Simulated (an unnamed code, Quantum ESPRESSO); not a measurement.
# Gate doping of Y2COS MXene, 1 layer, part 2 of 8

How rigid are the bands of Y2COS MXene, 1 layer under field-effect doping?

Quantum ESPRESSO 7.5; plane-wave DFT, PBE, GBRV ultrasoft pseudopotentials; geometry by the unnamed code with PAW datasets.

So far: Starting point; Relaxation with the unnamed code.

## (3) Self-consistent run: neutral sheet, no gate

The neutral sheet is the reference for densities and bands.

Level of this step: plane-wave DFT, PBE, GBRV ultrasoft pseudopotentials (Quantum ESPRESSO 7.5).

The input, g0.in:

```
&control
  prefix = 'g0'
  outdir = './out'
  pseudo_dir = './pseudo'
  calculation = 'scf'
  tprnfor = .true.
  tefield = .true.
  dipfield = .true.
/
&system
  ibrav = 0
  nat = 5
  ntyp = 4
  ecutwfc = 40
  ecutrho = 200
  occupations = 'smearing'
  smearing = 'fd'
  degauss = 0.004
  edir = 3
  emaxpos = 0.195906
  eopreg = 0.01
  eamp = 0.0
  nbnd = 25
/
&electrons
  conv_thr = 1e-07
  mixing_beta = 0.4
  electron_maxstep = 120
  mixing_mode = 'local-TF'
/
ATOMIC_SPECIES
  S   32.0600  s_pbe_v1.4.uspp.F.UPF
  Y   88.9058  y_pbe_v1.4.uspp.F.UPF
  C   12.0110  c_pbe_v1.2.uspp.F.UPF
  O   15.9990  o_pbe_v1.2.uspp.F.UPF
CELL_PARAMETERS angstrom
  3.63468620882840 -0.00000000000000 0.00000000000000
  -1.81734310441420 3.14773059163034 -0.00000000000000
  0.00000000000000 0.00000000000000 27.89722030950000
ATOMIC_POSITIONS crystal
  S   0.333333333333 0.666666666667 0.400214353476
  Y   0.666666666667 0.333333333333 0.458298225420
  C   -0.000000000000 -0.000000000000 0.507612557578
  Y   0.333333333333 0.666666666667 0.571848538814
  O   0.666666666667 0.333333333333 0.596147323912
K_POINTS automatic
  12 12 1 0 0 0
```

Command:

```
$ OMP_NUM_THREADS=1 mpirun -n 4 pw.x -nk 4 -in g0.in > g0.out
```

The log of the run:

```text
Program PWSCF v.7.5 starts
[citation notice left out]

     Parallel version (MPI & OpenMP), running on       4 processor cores
     Number of MPI processes:                 4
     Threads/MPI process:                     1

     MPI processes distributed on     1 nodes
[...]
Current dimensions of program PWSCF are:
     Max number of different atomic species (ntypx) = 10
     Max number of k-points (npk) =  40000
     Max angular momentum in pseudopotentials (lmaxx) =  4
     Presently no symmetry can be used with electric field

     K-points division:     npool     =       4
     Subspace diagonalization in iterative solution of the eigenvalue problem:
     a serial algorithm will be used

     G-vector sticks info
     --------------------
     sticks:   dense  smooth     PW     G-vecs:    dense   smooth      PW
     Sum         649     511    163               103005    73527   13723

     Using Slab Decomposition

     bravais-lattice index     =            0
     lattice parameter (alat)  =       6.8686  a.u.
     unit-cell volume          =    2153.8825 (a.u.)^3
     number of atoms/cell      =            5
     number of atomic types    =            4
     number of electrons       =        38.00
     number of Kohn-Sham states=           25
     kinetic-energy cutoff     =      40.0000  Ry
     charge density cutoff     =     200.0000  Ry
     scf convergence threshold =      1.0E-07
     mixing beta               =       0.4000
     number of iterations used =            8  local-TF  mixing
     Exchange-correlation= SLA  PW   PBE  PBE
                           (   1   4   3   4   0   0   0)

     celldm(1)=   6.868561  celldm(2)=   0.000000  celldm(3)=   0.000000
     celldm(4)=   0.000000  celldm(5)=   0.000000  celldm(6)=   0.000000

     crystal axes: (cart. coord. in units of alat)
               a(1) = (   1.000000  -0.000000   0.000000 )
               a(2) = (  -0.500000   0.866025  -0.000000 )
               a(3) = (   0.000000   0.000000   7.675276 )

     reciprocal axes: (cart. coord. in units 2 pi/alat)
               b(1) = (  1.000000  0.577350 -0.000000 )
               b(2) = (  0.000000  1.154701 -0.000000 )
               b(3) = (  0.000000  0.000000  0.130288 )

     PseudoPot. # 1 for S  read from file:
     ./pseudo/s_pbe_v1.4.uspp.F.UPF
     Pseudo is Ultrasoft + core correction, Zval =  6.0
     Generated by new atomic code, or converted to UPF format
     Using radial grid of  907 points,  6 beta functions with:
                l(1) =   0
                l(2) =   0
                l(3) =   1
                l(4) =   1
                l(5) =   2
                l(6) =   2
     Q(r) pseudized with  8 coefficients,  rinner =    1.300   1.300   1.300
                                                       1.300   1.300

     PseudoPot. # 2 for Y  read from file:
     ./pseudo/y_pbe_v1.4.uspp.F.UPF
     Pseudo is Ultrasoft + core correction, Zval = 11.0
     Generated by new atomic code, or converted to UPF format
     Using radial grid of  885 points,  6 beta functions with:
                l(1) =   0
                l(2) =   0
                l(3) =   1
                l(4) =   1
                l(5) =   2
                l(6) =   2
     Q(r) pseudized with  8 coefficients,  rinner =    1.200   1.200   1.200
                                                       1.200   1.200

     PseudoPot. # 3 for C  read from file:
     ./pseudo/c_pbe_v1.2.uspp.F.UPF
     Pseudo is Ultrasoft + core correction, Zval =  4.0
     Generated by new atomic code, or converted to UPF format
     Using radial grid of  721 points,  4 beta functions with:
                l(1) =   0
                l(2) =   0
                l(3) =   1
                l(4) =   1
     Q(r) pseudized with  8 coefficients,  rinner =    1.100   1.100   1.100

     PseudoPot. # 4 for O  read from file:
     ./pseudo/o_pbe_v1.2.uspp.F.UPF
     Pseudo is Ultrasoft + core correction, Zval =  6.0
     Generated by new atomic code, or converted to UPF format
     Using radial grid of  737 points,  5 beta functions with:
                l(1) =   0
                l(2) =   0
                l(3) =   1
                l(4) =   1
                l(5) =   2
     Q(r) pseudized with  8 coefficients,  rinner =    0.900   0.900   0.900
                                                       0.900   0.900

     atomic species   valence    mass     pseudopotential
     S                 6.00    32.06000     S ( 1.00)
     Y                11.00    88.90580     Y ( 1.00)
     C                 4.00    12.01100     C ( 1.00)
     O                 6.00    15.99900     O ( 1.00)

     No symmetry found

   Cartesian axes

     site n.     atom                  positions (alat units)
         1        S      tau(   1) = (  -0.0000000   0.5773503   3.0717557  )
         2        Y      tau(   2) = (   0.5000000   0.2886751   3.5175654  )
         3        C      tau(   3) = (   0.0000000   0.0000000   3.8960665  )
         4        Y      tau(   4) = (  -0.0000000   0.5773503   4.3890954  )
         5        O      tau(   5) = (   0.5000000   0.2886751   4.5755953  )

     number of k points=    74  Fermi-Dirac smearing, width (Ry)=  0.0040
                       cart. coord. in units 2pi/alat
        k(    1) = (   0.0000000   0.0000000   0.0000000), wk =   0.0138889
        k(    2) = (   0.0000000   0.0962250   0.0000000), wk =   0.0277778
        k(    3) = (   0.0000000   0.1924501   0.0000000), wk =   0.0277778
        k(    4) = (   0.0000000   0.2886751   0.0000000), wk =   0.0277778
        k(    5) = (   0.0000000   0.3849002   0.0000000), wk =   0.0277778
        k(    6) = (   0.0000000   0.4811252   0.0000000), wk =   0.0277778
        k(    7) = (   0.0000000  -0.5773503   0.0000000), wk =   0.0138889
        k(    8) = (   0.0833333   0.0481125   0.0000000), wk =   0.0277778
        k(    9) = (   0.0833333   0.1443376   0.0000000), wk =   0.0277778
        k(   10) = (   0.0833333   0.2405626   0.0000000), wk =   0.0277778
[...]
k(   74) = (  -0.5000000  -0.8660254   0.0000000), wk =   0.0138889

     Dense  grid:   103005 G-vectors     FFT dimensions: (  32,  32, 240)

     Smooth grid:    73527 G-vectors     FFT dimensions: (  27,  27, 216)

     Initial potential from superposition of free atoms

     starting charge      37.9910, renormalised to      38.0000

     negative rho (up, down):  6.580E-04 0.000E+00

[...]
negative rho (up, down):  3.401E-03 0.000E+00

[...]
Dipole                0.0757 Ry au,          0.1925 Debye
[...]
total energy              =    -253.82661538 Ry
     estimated scf accuracy    <       0.00465067 Ry

     iteration # 14     ecut=    40.00 Ry     beta= 0.40
[...]
negative rho (up, down):  6.418E-03 0.000E+00

[...]
Dipole                0.1076 Ry au,          0.2735 Debye
[...]
total energy              =    -253.82666902 Ry
     estimated scf accuracy    <       0.00072544 Ry

[...]
iteration # 18     ecut=    40.00 Ry     beta= 0.40
[...]
negative rho (up, down):  4.388E-03 0.000E+00

[...]
Dipole                0.1865 Ry au,          0.4742 Debye
[...]
total energy              =    -253.82655543 Ry
     estimated scf accuracy    <       0.00012251 Ry

     iteration # 19     ecut=    40.00 Ry     beta= 0.40
[...]
negative rho (up, down):  1.276E-03 0.000E+00

[...]
Dipole                0.1992 Ry au,          0.5062 Debye
[...]
total energy              =    -253.82650632 Ry
     estimated scf accuracy    <       0.00007457 Ry

     iteration # 20     ecut=    40.00 Ry     beta= 0.40
[...]
c_bands:  1 eigenvalues not converged
     c_bands:  1 eigenvalues not converged
[...]
negative rho (up, down):  1.145E-03 0.000E+00

[...]
Dipole                0.2033 Ry au,          0.5167 Debye
[...]
total energy              =    -253.82651416 Ry
     estimated scf accuracy    <       0.00006195 Ry

     iteration # 21     ecut=    40.00 Ry     beta= 0.40
[...]
negative rho (up, down):  8.966E-04 0.000E+00

[...]
Dipole                0.2028 Ry au,          0.5154 Debye
[...]
total energy              =    -253.82651761 Ry
     estimated scf accuracy    <       0.00000528 Ry

     iteration # 22     ecut=    40.00 Ry     beta= 0.40
[...]
c_bands:  1 eigenvalues not converged
[...]
negative rho (up, down):  6.211E-04 0.000E+00

[...]
Dipole                0.1994 Ry au,          0.5069 Debye
[...]
total energy              =    -253.82651694 Ry
     estimated scf accuracy    <       0.00000217 Ry

     iteration # 23     ecut=    40.00 Ry     beta= 0.40
[...]
negative rho (up, down):  6.295E-04 0.000E+00

[...]
Dipole                0.1990 Ry au,          0.5059 Debye
[...]
total energy              =    -253.82651723 Ry
     estimated scf accuracy    <       0.00000063 Ry

     iteration # 24     ecut=    40.00 Ry     beta= 0.40
[...]
negative rho (up, down):  6.187E-04 0.000E+00

[...]
Dipole                0.1985 Ry au,          0.5046 Debye
[...]
total energy              =    -253.82651726 Ry
     estimated scf accuracy    <       0.00000026 Ry

     iteration # 25     ecut=    40.00 Ry     beta= 0.40
[...]
negative rho (up, down):  5.964E-04 0.000E+00

[...]
Dipole                0.1984 Ry au,          0.5042 Debye
[...]
End of self-consistent calculation

          k = 0.0000 0.0000 0.0000 (  9083 PWs)   bands (ev):

   -42.6200 -42.1601 -22.8920 -22.4490 -22.4490 -22.3646 -22.0403 -22.0403
   -18.1728 -12.9102 -10.0662  -4.7888  -4.7888  -4.5608  -3.7242  -2.4027
    -2.4027  -1.6308  -0.6908  -0.6908   2.2246   2.4366   2.5521   2.5521
     3.1865

          k = 0.0000 0.0962 0.0000 (  9098 PWs)   bands (ev):

   -42.6166 -42.1572 -22.8897 -22.5219 -22.4579 -22.3501 -22.0775 -22.0478
   -18.1088 -12.8638 -10.0552  -4.8626  -4.7307  -4.4338  -3.6902  -2.6300
    -2.3859  -1.4449  -1.0434  -0.8111   2.2295   2.4256   2.6057   2.7193
     3.2900

          k = 0.0000 0.1925 0.0000 (  9178 PWs)   bands (ev):

   -42.6071 -42.1492 -22.9080 -22.6687 -22.4821 -22.3275 -22.1760 -22.0680
   -17.9493 -12.7419 -10.0145  -4.9155  -4.5715  -4.2414  -3.6433  -2.8960
    -2.3586  -1.8586  -1.2365  -1.0652   1.9227   2.6495   2.8034   3.0709
     3.4480

          k = 0.0000 0.2887 0.0000 (  9194 PWs)   bands (ev):

   -42.5941 -42.1383 -23.0416 -22.7335 -22.5149 -22.3274 -22.2791 -22.0955
   -17.7621 -12.5883  -9.9277  -4.9120  -4.3544  -4.0741  -3.6329  -3.1959
    -2.3735  -2.3701  -1.3804  -1.2812   1.5749   2.9085   3.0881   3.4233
     3.6045

          k = 0.0000 0.3849 0.0000 (  9204 PWs)   bands (ev):

   -42.5811 -42.1274 -23.2319 -22.7218 -22.5473 -22.4387 -22.2649 -22.1227
   -17.6044 -12.4518  -9.7942  -4.9159  -4.1402  -3.9796  -3.8423  -3.4059
    -2.4503  -2.4054  -1.6687  -1.3817   1.3092   3.0196   3.3294   3.8131
     4.0025

          k = 0.0000 0.4811 0.0000 (  9220 PWs)   bands (ev):

   -42.5715 -42.1194 -23.3715 -22.7062 -22.5708 -22.5224 -22.2459 -22.1425
   -17.5053 -12.3642  -9.6572  -4.9940  -4.3058  -3.9880  -3.7418  -3.2545
    -2.5346  -2.5164  -1.8176  -1.4025   1.1386   3.1240   3.3695   4.2047
     4.5340

[...]
the Fermi energy is    -1.5937 ev

!    total energy              =    -253.82651725 Ry
     estimated scf accuracy    <       0.00000006 Ry
     smearing contrib. (-TS)   =      -0.00330498 Ry
     internal energy E=F+TS    =    -253.82321227 Ry

     The total energy is F=E-TS. E is the sum of the following terms:
     one-electron contribution =   -2233.71760171 Ry
     hartree contribution      =    1119.54558666 Ry
     xc contribution           =     -74.07708021 Ry
     ewald contribution        =     934.42565337 Ry
     electric field correction =       0.00022962 Ry

     convergence has been achieved in  25 iterations

     negative rho (up, down):  5.964E-04 0.000E+00

     Forces acting on atoms (cartesian axes, Ry/au):

     atom    1 type  1   force =    -0.00000030   -0.00000028    0.00025789
     atom    2 type  2   force =    -0.00000015   -0.00000091   -0.00044799
     atom    3 type  3   force =    -0.00000035    0.00000007   -0.00019739
     atom    4 type  2   force =     0.00000070    0.00000071   -0.00000858
     atom    5 type  4   force =     0.00000011    0.00000041    0.00039607

     Total force =     0.000681     Total SCF correction =     0.001047
     SCF correction compared to forces is large: reduce conv_thr to get better values

[...]
=------------------------------------------------------------------------------=
   JOB DONE.
=------------------------------------------------------------------------------=
[key lines of the parts left out:]
Dipole field          0.0012 Ry au,
```

Read from the output:

| Quantity | Value |
| --- | --- |
| free energy | -3453.4857 eV |
| energy at zero smearing | -3453.4632 eV |
| Fermi energy | -1.594 eV |
| dipole along the normal | 0.1050 e·Å |
| valence top, on the run's zero | -0.6908 eV |
| conduction bottom, on the run's zero | -1.915 eV |

By band count these two levels touch or overlap: there is no gap, and they are no band edges.

The run needed 25 iterations to bring the estimated error under 1e-07 Ry.

## (4) Valence density

plot_num = 0 writes the valence density.

The input, g0.rho.in:

```
&inputpp
  prefix = 'g0'
  outdir = './out'
  filplot = 'g0.rho.dat'
  plot_num = 0
/
```

Command:

```
$ OMP_NUM_THREADS=1 mpirun -n 4 pp.x -in g0.rho.in > g0.rho.out
```

The log of the run:

```text
[banner, memory and clock lines left out]
Program POST-PROC v.7.5 starts

          URL

     ./out/g0.save/

     IMPORTANT: XC functional enforced from input :
     Exchange-correlation= PBE
                           (   1   4   3   4   0   0   0)
     Any further DFT definition will be discarded
     Please, verify this is what you really want

     negative rho (up, down):  5.964E-04 0.000E+00

     Adding external electric field

     Computed dipole along edir(3) :
        Dipole                0.1984 Ry au,          0.5042 Debye
        Dipole field          0.0012 Ry au,

        Potential amp.       -0.1208 Ry
        Total length         52.1909 bohr

     Calling punch_plot, plot_num =   0
     Writing data to file  g0.rho.dat
     Message from routine chdens:
     namelist plot not found or invalid, exiting
```

Numbers from this step:

| Item | Value |
| --- | --- |
| electrons by integration | 38.00 e |

Mean over planes. Table of valence density, planar mean by z:

```
z (Å)  valence density, planar mean (e/Å³)
    8                               8.6e-5
    9                              0.00224
   10                               0.0554
   11                                0.332
   12                                0.363
   13                                0.635
   14                                0.348
   15                                0.205
   16                                0.754
   17                                0.435
   18                               0.0153
   19                               7.5e-4
   20                               3.9e-5
```

Valence density in the ca plane at fractional y = 0.333, with atoms of Y and O within 0.2 Å of it. It is the smooth field of the valence electrons, not physical close to the nuclei.

Ten steps, logarithmic in the rise over the least value, from '0' (0.0 e/Å³) to '9' (6.5 e/Å³), each cell a mean:
```
00000000000000122234554322212344421000000000
00000000000000111257887421112578742000000000
00000000000000011268678521113699962000000000
00000000000000011258777521113589852000000000
00000000000000112246776322112466531000000000
00000000000001223333443222222333310000000000
00000000000001234332222333223432100000000000
00000000000001234432222333333432100000000000
00000000000001233332222333223332210000000000
```
Columns run along c (16.0 Å, from fractional 0.20 to 0.77 of the cell), rows up along a (3.6 Å). Atoms in or near the plane, at fractional coordinates: Y at (0.46, 0.67), O at (0.60, 0.67).

## (5) Potential by pp.x

The neutral sheet's potential is written as the reference.

The input, g0.pot.in:

```
&inputpp
  prefix = 'g0'
  outdir = './out'
  filplot = 'g0.pot.dat'
  plot_num = 11
/
```

Command:

```
$ OMP_NUM_THREADS=1 mpirun -n 4 pp.x -in g0.pot.in > g0.pot.out
```

(Part 2 of 8 ends here.)

[Logs are printed without paths, hosts, clocks, repeated set-up lines and the standing remarks that a program may print on its own settings, such as how far it seeks lower states.]

[Hosts, paths, dates, database ids (printed as entryN), source tags and the programs' standing remarks are cut or masked in the printed files.]

[Maps of the electrostatic potential energy from the unnamed code leave out the sawtooth potential of an applied field or a dipole correction, so their vacuum need not be flat; planar profiles and work functions include it.]
